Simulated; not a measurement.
## A defect in a wire: (5,5) C nanotube, O in place of one C

What does the defect do to the conductance?

Program: an electronic-structure code. Level of theory: DFT PBE, plane waves, PAW; relaxation of a wire's period, in the first sound run; inputs show where later runs differ. Results are calculated unless marked as measured.

## (1) The structure

The cell holds 20 atoms: 20 C. Its edges and angles: a = 13.580 Å, b = 13.543 Å, c = 2.460 Å, α = 90.0°, β = 90.0°, γ = 90.0°. Vacuum lies along a and b. The structure's axis is c.

## (2) Relaxation of atoms and period

Band widths follow the bond lengths, so the wire is relaxed first. The atoms and the third cell vector are free; the box across stays fixed as vacuum. A Fermi-Dirac smearing is set since the result may be a metal. The pressure printed is a third of the stress's trace over the whole box, vacuum included; only the stress along the axis is relaxed.

File input.yaml:

```yaml
crystal:
  lattice:
    - [13.58, 0.0, 0.0]
    - [0.0, 13.543, 0.0]
    - [0.0, 0.0, 2.4595121467]
  atoms:
    - { symbol: C, position: [0.728050048, 0.601806605, 0.0] }
    - { symbol: C, position: [0.749631854, 0.499994795, 0.0] }
    - { symbol: C, position: [0.250368189, 0.499994795, 0.5] }
    - { symbol: C, position: [0.271949994, 0.398182986, 0.5] }
    - { symbol: C, position: [0.332963722, 0.686014228, 0.5] }
    - { symbol: C, position: [0.422859543, 0.738057401, 0.5] }
    - { symbol: C, position: [0.422859543, 0.26193219, 0.5] }
    - { symbol: C, position: [0.526093653, 0.251052204, 0.5] }
    - { symbol: C, position: [0.624815938, 0.716772937, 0.5] }
    - { symbol: C, position: [0.701956416, 0.647125577, 0.5] }
    - { symbol: C, position: [0.701956416, 0.352864014, 0.5] }
    - { symbol: C, position: [0.744176799, 0.447951622, 0.5] }
    - { symbol: C, position: [0.255823243, 0.552037968, 0.0] }
    - { symbol: C, position: [0.298043626, 0.647125577, 0.0] }
    - { symbol: C, position: [0.298043626, 0.352864014, 0.0] }
    - { symbol: C, position: [0.375184105, 0.283216654, 0.0] }
    - { symbol: C, position: [0.473906389, 0.748937386, 0.0] }
    - { symbol: C, position: [0.5771405, 0.738057401, 0.0] }
    - { symbol: C, position: [0.5771405, 0.26193219, 0.0] }
    - { symbol: C, position: [0.667036321, 0.313975363, 0.0] }
kpoints:
  mp_grid: { grid: [1, 1, 33] }
scf:
  occupations: { method: fermi_dirac, width: 0.05 }
hamiltonian:
  xc: pbe
relax:
  cell: { fix: [a, b, alpha, beta, gamma] }
  max_steps: 60
```

Run with:

```console
> dft run input.yaml --threads 16 --pin off --max-ram 61440MiB --backend cuda --events-out ev --progress --plain --runs-dir out
```

Numbers of over 12 decimals in the logs are rounded to 6 here.

What it wrote:

```text
Engine: dft, aarch64-unknown-linux-gnu
Pseudopotentials: kind: paw
Pseudopotential: C, paw, valence charge 4, recommended cutoff 420 eV (normal), C.paw
Functional definition: PBE
  parameter kappa = 0.804
  parameter beta = 0.066725
  exchange = pbe_x(kappa = kappa, mu = beta*pi^2/3)
  correlation = pbe_c(beta = beta)
concurrent solve slots: 9 of 16 are kept, ahead of what memory takes: no pass of the eigensolver takes more rounds on 9
[...]
Crystal: 20 atoms, lattice volume = 452.339 Å³
Basis set: ecut = 420 eV, 8765 PW (Γ), exchange–correlation on 192×192×36 points (8 copies of the dense FFT grid, shifted against one another)
Bands: 60, of which v1, the nominal top of the filled ones, is band 40 counted from 1 (39 counted from 0)
Symmetry: 4 space group operations
Space group: P21/m (ITA 11), of the structure as read, at distance tolerance 7.7e-5 Å
k-points: 17 of 33
Non-local potential: C, projectors of the file, l = 0: 2, l = 1: 2, l = 2: 1
PAW form: soft (Blöchl's): semilocal exchange-correlation on the pseudo side does not see the compensation charge
PAW one-centre angular grid: C, 110 points (default); XC on 64 Gauss nodes
Initial density: superposition of atomic densities (neutral atoms: chi_scale 0, normalization atom), corrected by the library's trained network
Initial wavefunctions: pseudopotential atomic-orbital guess
[...]
Functional: x = pbe(κ = 0.804, μ = 0.219515), c = pbe(β = 0.066725)
SCF iter   1: F=—  HF=-5015.298821 eV  |F-HF|=—  |Δ(HF+E_count)|=         —  Δρ=3.07e-3  dr2=4.28e-2  ethr=1.77e-3  ⟨swp⟩=14.1  Hψ=7363  notcnv=0  defer=86
preconditioner: auto → Resta (q_TF=auto, 2.044 Å⁻¹)  ε∞=2.2  [insulator: Δε(μ)=0.226 eV  Ē_g=14.345 eV  σ=0.050 eV  W_gap=0.81  n_scr=60 (ndim 8)  ℏωp=15.6 eV  f_vac=0.581  D(μ)=0.43/eV (n_scr^D=0)  ε∞_Penn≈2.2  vacuum switching on, ρ_ref=1.5e-2 e/Å³]
SCF iter   2: F=—  HF=-5015.306347 eV  |F-HF|=—  |Δ(HF+E_count)|=   7.53e-3  Δρ=1.54e-3  dr2=8.01e-3  ethr=5.35e-5  ⟨swp⟩=2.2  Hψ=1560  notcnv=0  defer=196
[...]
SCF iter   8: F=-5015.311254 eV  HF=-5015.311254 eV  |F-HF|=1.79e-9  |Δ(HF+E_count)|=   3.49e-8  Δρ=9.78e-7  dr2=6.03e-9  ethr=1.25e-10  ⟨swp⟩=3.0  Hψ=3322  notcnv=0
SCF 1 converged in 8 iterations: F = -5015.311254 eV  dr2 = 6.03e-9
  greatest PAW one-centre occupation: 0.675 electrons in one spin orbital (limit 2), on the C atom at site 14 (counted from 0), in its partial waves of l = 0
relax step   1: F+E_penalty+E_count = -5015.31125394 eV  Δ(F+E_penalty+E_count) = +0.000e0 eV  max|allowed force component| = 2.707e-1 eV/Å  Δτ_max = 0.0000 Å  P = +2.679 GPa  Ω = 452.339 Å³  fix = [a, b, alpha, beta, gamma]  reactions: a +3.039, b +3.037 GPa; gamma -0.002 GPa/rad  (8 SCF iters, dr2 threshold 1.00e-7 eV, accepted)
concurrent solve slots: 9 of 16 are kept, ahead of what memory takes: no pass of the eigensolver takes more rounds on 9
[...]
Crystal: 20 atoms, lattice volume = 452.683 Å³
Basis set: ecut = 420 eV, 8773 PW (Γ), exchange–correlation on 192×192×36 points (8 copies of the dense FFT grid, shifted against one another)
[...]
iter 1 solved again at ethr=3.55e-4 eV; its pass at ethr=3.10e-3 eV (dr2=2.84e-1 eV) is discarded
SCF iter   1: F=—  HF=-5015.506075 eV  |F-HF|=—  |Δ(HF+E_count)|=         —  Δρ=8.42e-3  dr2=2.77e-1  ethr=3.55e-4  ⟨swp⟩=6.3  Hψ=4232  notcnv=0  defer=7
preconditioner: auto → Resta (q_TF=auto, 2.044 Å⁻¹)  ε∞=2.2  [insulator: Δε(μ)=0.318 eV  Ē_g=14.146 eV  σ=0.050 eV  W_gap=0.92  n_scr=60 (ndim 8)  ℏωp=15.6 eV  f_vac=0.577  D(μ)=0.23/eV (n_scr^D=0)  ε∞_Penn≈2.2  vacuum switching on, ρ_ref=1.5e-2 e/Å³]
SCF iter   2: F=—  HF=-5015.429121 eV  |F-HF|=—  |Δ(HF+E_count)|=   7.70e-2  Δρ=3.17e-3  dr2=1.99e-2  ethr=3.46e-4  ⟨swp⟩=3.4  Hψ=1953  notcnv=0  defer=62
[...]
SCF iter   6: F=-5015.424661 eV  HF=-5015.424662 eV  |F-HF|=3.88e-7  |Δ(HF+E_count)|=   1.81e-5  Δρ=6.76e-6  dr2=4.85e-7  ethr=2.50e-9  ⟨swp⟩=3.9  Hψ=3850  notcnv=0
SCF 2 converged in 6 iterations: F = -5015.424661 eV  dr2 = 4.85e-7
  greatest PAW one-centre occupation: 0.672 electrons in one spin orbital (limit 2), on the C atom at site 14 (counted from 0), in its partial waves of l = 0
relax step   2: F+E_penalty+E_count = -5015.42466147 eV  Δ(F+E_penalty+E_count) = -1.134e-1 eV  max|allowed force component| = 1.230e-1 eV/Å  Δτ_max = 0.0357 Å  P = +0.840 GPa  Ω = 452.683 Å³  energy of the carried Pulay correction = -4.558e-4 eV  fix = [a, b, alpha, beta, gamma]  reactions: a +0.821, b +0.818 GPa; gamma -0.002 GPa/rad  (6 SCF iters, dr2 threshold 2.00e-6 eV, accepted)
[...]
relax step   3: F+E_penalty+E_count = -5015.43464872 eV  Δ(F+E_penalty+E_count) = -9.987e-3 eV  max|allowed force component| = 4.734e-2 eV/Å  Δτ_max = 0.0120 Å  P = +0.025 GPa  Ω = 453.447 Å³  energy of the carried Pulay correction = -1.467e-3 eV  fix = [a, b, alpha, beta, gamma]  reactions: a +0.037, b +0.035 GPa; gamma -0.002 GPa/rad  (6 SCF iters, dr2 threshold 1.94e-6 eV, accepted)
[...]
relax step   4: F+E_penalty+E_count = -5015.43483111 eV  Δ(F+E_penalty+E_count) = -1.824e-4 eV  max|allowed force component| = 1.452e-3 eV/Å  Δτ_max = 0.0012 Å  P = -0.008 GPa  Ω = 453.483 Å³  energy of the carried Pulay correction = -1.514e-3 eV  fix = [a, b, alpha, beta, gamma]  reactions: a -0.010, b -0.014 GPa; gamma -0.001 GPa/rad  (5 SCF iters, dr2 threshold 1.40e-7 eV, accepted)
[...]
relax step   5: F+E_penalty+E_count = -5015.43628698 eV  Δ(F+E_penalty+E_count) = -1.456e-3 eV  max|allowed force component| = 1.559e-3 eV/Å  Δτ_max = 0.0000 Å  P = -0.002 GPa  Ω = 453.483 Å³  fix = [a, b, alpha, beta, gamma]  reactions: a +0.001, b -0.003 GPa; gamma -0.001 GPa/rad  stress off target by 4.36e-3 GPa on what of the cell is left free  SCF on the basis re-selected at this cell (its energy is not comparable with the rows above)  (5 SCF iters)
[...]
atom  20  C     -0.00081881    -0.00107539     0.00000000
  max |Σ_I F_I| component: 3.25e-19 eV/Å
--- Stress (GPa, compression-positive) ---
        0.001174       0.000995      -0.000000
        0.000995      -0.002947       0.000000
       -0.000000       0.000000      -0.004359
  P = ⅓ Tr σ = -0.0020 GPa (-0.020 kbar)
--- Band table (eV; the first three rows and the last of 17) ---
  k-point 0: bands = [... 36 lower, -3.0022, -2.9974, -2.9284, -1.8134, 1.6576, 2.9945, 3.0149, 3.0926, ... 16 higher]
  k-point 1: bands = [... 36 lower, -2.9961, -2.9848, -2.9800, -1.7946, 1.6557, 2.9928, 3.0130, 3.1138, ... 16 higher]
  k-point 2: bands = [... 36 lower, -3.1817, -2.9325, -2.9277, -1.7384, 1.6481, 2.9847, 3.0040, 3.1786, ... 16 higher]
  k-point 16: bands = [... 36 lower, -2.3788, -2.3781, -2.1638, -2.1634, 1.4285, 1.4291, 1.6140, 1.6146, ... 16 higher]
--- Relaxed structure (4 steps of the walk, 4 accepted, 1 SCFs on fresh bases) ---
  F+E_penalty+E_count = -5015.43628698 eV   max|allowed force component| = 1.559e-3 eV/Å   (the final SCF, on the basis selected at the relaxed cell)
  cell:  # Å, volume = 453.4827 Å³
    - [13.58, 0, 0]
    - [0, 13.543, 0]
    - [0, 0, 2.465733]
  atoms:
    - { symbol: C, position: [0.731234, 0.603272, 0] }
    - { symbol: C, position: [0.753049, 0.500075, 0] }
    - { symbol: C, position: [0.246951, 0.499925, 0.500000] }
    - { symbol: C, position: [0.268766, 0.396728, 0.500000] }
    - { symbol: C, position: [0.330723, 0.688588, 0.500000] }
    - { symbol: C, position: [0.421793, 0.741394, 0.500000] }
    - { symbol: C, position: [0.421773, 0.258508, 0.500000] }
    - { symbol: C, position: [0.526406, 0.247529, 0.500000] }
    - { symbol: C, position: [0.626614, 0.719891, 0.500000] }
    - { symbol: C, position: [0.704773, 0.649280, 0.500000] }
    - { symbol: C, position: [0.704703, 0.350893, 0.500000] }
    - { symbol: C, position: [0.747495, 0.447259, 0.500000] }
    - { symbol: C, position: [0.252505, 0.552741, 0.0] }
    - { symbol: C, position: [0.295297, 0.649107, 0.0] }
    - { symbol: C, position: [0.295227, 0.350720, 0] }
    - { symbol: C, position: [0.373386, 0.280109, 0.0] }
    - { symbol: C, position: [0.473594, 0.752471, 0.0] }
    - { symbol: C, position: [0.578227, 0.741492, 0.0] }
    - { symbol: C, position: [0.578207, 0.258606, 0] }
    - { symbol: C, position: [0.669277, 0.311412, 0.0] }
```

It took 3.1 s on 1 × NVIDIA GB200 with 16 threads of Arm Neoverse V2, shared host; peak memory 1.2 GiB.

Step by step:

```tsv
step	energy less that of the first step (eV)	largest force component (eV/Å)	pressure (GPa)	volume (Å³)
1	0.0000	0.2707	2.68	452.34
2	-0.1134	0.1230	0.84	452.68
3	-0.1234	0.0473	0.02	453.45
4	-0.1236	0.0015	-0.01	453.48
5	-0.1250	0.0016	0.00	453.48
```

The log counts 1 steps on a newly chosen plane-wave basis, not all of them marked here; energy and pressure can jump at such steps.

Forces are held to the 4 operations that the run works with; a distortion that breaks them can't arise in this run.

```tsv
cell as run	before	after	change
c (Å)	2.460	2.466	+0.3 %
```

The atoms that moved most (Å, along periodic axes as changes of fractional coordinates times the final cell, across vacuum about the mean position):

```tsv
atom	dx	dy	dz	length
C7	-0.015	-0.046	0.000	0.049
C18	0.015	0.046	0.000	0.049
C16	-0.024	-0.042	0.000	0.049
C9	0.024	0.042	0.000	0.049
C10	0.038	0.029	0.000	0.048
C15	-0.038	-0.029	0.000	0.048
C17	-0.004	0.048	0.000	0.048
C8	0.004	-0.048	0.000	0.048
```

The relaxed structure:

```cif
data_structure
_symmetry_space_group_name_H-M 'P 1'
_symmetry_Int_Tables_number 1
_cell_length_a 13.5800
_cell_length_b 13.5430
_cell_length_c 2.4657
_cell_angle_alpha 90.000
_cell_angle_beta 90.000
_cell_angle_gamma 90.000
_cell_volume 453.48
loop_
_atom_site_label
_atom_site_type_symbol
_atom_site_fract_x
_atom_site_fract_y
_atom_site_fract_z
_atom_site_occupancy
C1 C 0.73123 0.60327 0.00000 1
C2 C 0.75305 0.50008 0.00000 1
C3 C 0.24695 0.49992 0.50000 1
C4 C 0.26877 0.39673 0.50000 1
C5 C 0.33072 0.68859 0.50000 1
C6 C 0.42179 0.74139 0.50000 1
C7 C 0.42177 0.25851 0.50000 1
C8 C 0.52641 0.24753 0.50000 1
C9 C 0.62661 0.71989 0.50000 1
C10 C 0.70477 0.64928 0.50000 1
C11 C 0.70470 0.35089 0.50000 1
C12 C 0.74749 0.44726 0.50000 1
C13 C 0.25251 0.55274 0.00000 1
C14 C 0.29530 0.64911 0.00000 1
C15 C 0.29523 0.35072 0.00000 1
C16 C 0.37339 0.28011 0.00000 1
C17 C 0.47359 0.75247 0.00000 1
C18 C 0.57823 0.74149 0.00000 1
C19 C 0.57821 0.25861 0.00000 1
C20 C 0.66928 0.31141 0.00000 1
```

This step gave:

```
energy at zero smearing    : -5015.4351 eV
cell length along the wire : 2.466 Å
```

The cell's length comes to 2.466 Å with spin left out.

## (3) Bands of the perfect wire

This step: DFT PBE, plane waves, PAW; channels and complex bands of a perfect wire.

At the relaxed period the Bloch states of the perfect wire are found at each energy: those that move forward count the open channels, and those that decay describe how a disturbance dies away inside the wire itself. An energy step of 0.035 eV is under the 0.039 eV that the program asks for its thermal average at 300 K.

File input.yaml:

```yaml
crystal:
  lattice:
    - [13.58, 0.0, 0.0]
    - [0.0, 13.543, 0.0]
    - [0.0, 0.0, 2.4657333917]
  atoms:
    - { symbol: C, position: [0.731233563, 0.603272238, 0.0] }
    - { symbol: C, position: [0.75304852, 0.500075402, 0.0] }
    - { symbol: C, position: [0.24695148, 0.499924598, 0.5] }
    - { symbol: C, position: [0.268766437, 0.396727762, 0.5] }
    - { symbol: C, position: [0.330722799, 0.688588109, 0.5] }
    - { symbol: C, position: [0.421793399, 0.741394448, 0.5] }
    - { symbol: C, position: [0.421772649, 0.258507556, 0.5] }
    - { symbol: C, position: [0.526405849, 0.247529145, 0.5] }
    - { symbol: C, position: [0.626614264, 0.71989074, 0.5] }
    - { symbol: C, position: [0.704773123, 0.649279871, 0.5] }
    - { symbol: C, position: [0.704702633, 0.350892778, 0.5] }
    - { symbol: C, position: [0.747494885, 0.447258868, 0.5] }
    - { symbol: C, position: [0.252505115, 0.552741132, 0.0] }
    - { symbol: C, position: [0.295297367, 0.649107222, 0.0] }
    - { symbol: C, position: [0.295226877, 0.350720129, 0.0] }
    - { symbol: C, position: [0.373385736, 0.28010926, 0.0] }
    - { symbol: C, position: [0.473594151, 0.752470855, 0.0] }
    - { symbol: C, position: [0.578227351, 0.741492444, 0.0] }
    - { symbol: C, position: [0.578206601, 0.258605552, 0.0] }
    - { symbol: C, position: [0.669277201, 0.311411891, 0.0] }
kpoints:
  mp_grid: { grid: [1, 1, 33] }
scf:
  occupations: { method: fermi_dirac, width: 0.05 }
hamiltonian:
  xc: pbe
output:
  transmission:
    e_range: [-1.5, 1.5]
    de: 0.035
    kmesh: [1, 1]
    reduced_basis: true
    leads: [[0, 0]]
```

What it wrote:

```text
[...]
device memory: the entry about to start is reckoned to put 10.5 GiB on a device that reports 182.5 GiB free
GPU FFT provider: cuFFT
GPU libraries: cuBLAS 13.8.1, cuFFT 12.4.0, cuSOLVER 12.3.2
GPU matrix products: emulated (plane waves: as basis.precision tells), large ones in fixed point in workspaces of 1.00 GiB
Crystal: 20 atoms, lattice volume = 453.483 Å³
Basis set: ecut = 420 eV, 8797 PW (Γ)
Bands: 60, of which v1, the nominal top of the filled ones, is band 40 counted from 1 (39 counted from 0)
Symmetry: 4 space group operations
[...]
k-points: 17 of 33
[...]
GPU buffer pool allocated for 165888 grid points (all kernels)
GPU transforms: local potential and band sums: pruned to the plane-wave sphere, on 90×90×18
[...]
SCF iter   1: F=—  HF=-5015.427797 eV  |F-HF|=—  |Δ(HF+E_count)|=         —  Δρ=2.83e-3  dr2=4.56e-2  ethr=1.77e-3  ⟨swp⟩=13.8  Hψ=7199  notcnv=0  defer=91
[...]
SCF iter   8: F=-5015.436228 eV  HF=-5015.436228 eV  |F-HF|=3.71e-9  |Δ(HF+E_count)|=   3.21e-8  Δρ=8.55e-7  dr2=6.74e-9  ethr=1.25e-10  ⟨swp⟩=2.6  Hψ=2940  notcnv=0
SCF 1 converged in 8 iterations: F = -5015.436228 eV  dr2 = 6.74e-9
[...]
transmission: 4 of 4 steps passed
SCF converged after 8 iterations
Free energy (F): -5015.436228 eV
[...]
Internal energy: -5015.433795 eV  (E = F + TS)
E sigma→0 (E₀):  -5015.435011 eV
Entropy (-TS):   -0.002433 eV (-0.122 meV/atom)
Fermi energy:    0.196684 eV
[...]
--- Band table (eV; the first three rows and the last of 17) ---
  k-point 0: bands = [... 36 lower, -3.0023, -2.9975, -2.9284, -1.8134, 1.6575, 2.9942, 3.0148, 3.0900, ... 16 higher]
  k-point 1: bands = [... 36 lower, -2.9961, -2.9848, -2.9800, -1.7947, 1.6557, 2.9925, 3.0129, 3.1112, ... 16 higher]
  k-point 2: bands = [... 36 lower, -3.1817, -2.9326, -2.9277, -1.7384, 1.6480, 2.9845, 3.0039, 3.1759, ... 16 higher]
  k-point 16: bands = [... 36 lower, -2.3788, -2.3781, -2.1639, -2.1634, 1.4285, 1.4291, 1.6140, 1.6146, ... 16 higher]
--- Transmission ---
  basis      : 1609 plane waves across, 4 finite elements along
  points     : 1, standing for a mesh of 1 x 1
  on the GPU : 1 of these points
  filling    : by the input's occupations and mesh, since the crystals that have channels conduct as metals do. If one of these is a semiconductor, that mesh has misplaced its level
  energies   : 86 from -1.500000 to 1.475000 eV about the Fermi level, 0.035000 eV apart; the leads are filled to 0.000000 eV, and channels, transmission and decay are at 0.005000 eV
  crystal 0  : C20, at the sites [0, 0], period 2.4657 Å: whole cells are its period
    offset         : up to 0.0000 Å between an atom of the period and one for which it stands
    filled         : 2.0 meV over the level at which it is neutral
    channels       : 2.000000e0 a spin
    conductance    : 8.4181e13 S/m² at 300 K; may be off by some 0.1 % by where its bands' edges are placed, 0.0 % from the distance to neutral
```

It took 3.2 min on 1 × NVIDIA GB200 with 16 threads; peak memory 20 GiB.

This step gave:

| Item | Value |
| --- | --- |
| energy at zero smearing | -5015.4350 eV |
| channels of the lower lead | 2 |
| conductance of the lead as this run defines it | 1.998 G₀ |
| band gap on the path through both edges | 0 eV |

The open channels of the lead, one spin by energy, zero at the Fermi level:

energy (eV), open channels of the lead, one spin and a bar from the least value:
```
    -1.50        6.0 ###############
    -1.43        2.0 
    -1.32        2.0 
    -1.25        2.0 
    -1.19        2.0 
    -1.11        2.0 
    -1.01        2.0 
    -0.94        2.0 
    -0.87        2.0 
    -0.77        2.0 
    -0.69        2.0 
    -0.62        2.0 
    -0.52        2.0 
    -0.45        2.0 
    -0.38        2.0 
    -0.31        2.0 
    -0.20        2.0 
    -0.14        2.0 
    -0.07        2.0 
     0.01        2.0 
     0.04        2.0 
     0.11        2.0 
     0.18        2.0 
     0.28        2.0 
     0.35        2.0 
     0.42        2.0 
     0.49        2.0 
     0.60        2.0 
     0.67        2.0 
     0.74        2.0 
     0.84        2.0 
     0.92        2.0 
     0.98        2.0 
     1.09        2.0 
     1.16        6.0 ###############
     1.23       10.0 ##############################
     1.30       10.0 ##############################
     1.41       10.0 ##############################
     1.48        9.0 ##########################
```

The slowest values at each energy, most degenerate partners merged, listed up to 1.5 1/Å. Table of Im kz of the slowest decaying states by energy, zero at the Fermi level:

```tsv
energy (eV)	decay 1 (Å⁻¹)	decay 2 (Å⁻¹)	decay 3 (Å⁻¹)	decay 4 (Å⁻¹)
-1.500	0.213	0.213	0.340	0.375
-1.395	0.0641	0.0651	0.222	0.222
-1.290	0.104	0.105	0.229	0.229
-1.185	0.130	0.131	0.235	0.235
-1.115	0.143	0.144	0.238	0.238
-1.010	0.160	0.160	0.242	0.242
-0.905	0.172	0.172	0.245	0.245
-0.800	0.182	0.182	0.247	0.247
-0.695	0.190	0.190	0.248	0.248
-0.590	0.196	0.196	0.248	0.248
-0.485	0.201	0.201	0.247	0.247
-0.415	0.203	0.203	0.246	0.246
-0.310	0.205	0.205	0.244	0.244
-0.205	0.206	0.206	0.241	0.241
-0.100	0.205	0.205	0.237	0.237
0.005	0.203	0.203	0.232	0.232
0.110	0.200	0.200	0.226	0.226
0.215	0.195	0.196	0.219	0.219
0.285	0.191	0.192	0.214	0.214
0.390	0.184	0.184	0.205	0.205
0.495	0.175	0.176	0.195	0.195
0.600	0.164	0.165	0.182	0.182
0.705	0.151	0.151	0.168	0.169
0.810	0.134	0.134	0.152	0.152
0.915	0.112	0.113	0.131	0.132
0.985	0.0929	0.0935	0.115	0.115
1.090	0.0474	0.0486	0.0826	0.0829
1.195	0.00414	0.00812	0.403	0.452
1.300	0.379	0.450	0.450	0.456
1.405	0.326	0.447	0.447	0.457
```

By hand: the program gives 8.4181 × 10^13 S/m² over the cell's cross-section of 183.91 Å² = 1.839 × 10^-18 m², so one cell conducts 1.548 × 10^-4 S. Divided by G0 = 2e²/h = 7.748 × 10^-5 S this is 2.00 G0, a resistance of 6.46 kΩ.

At the computed energy nearest the Fermi level there are 2 channels a spin, and the thermal average gives 2.00 G₀.

(Part 1 of 3 ends here.)

[Logs are printed without paths, hosts, clocks, repeated set-up lines and the standing remarks that a program may print on its own settings, such as how far it seeks lower states.]

[Hosts, paths, dates, database ids (printed as entryN), source tags and the programs' standing remarks are cut or masked in the printed files.]
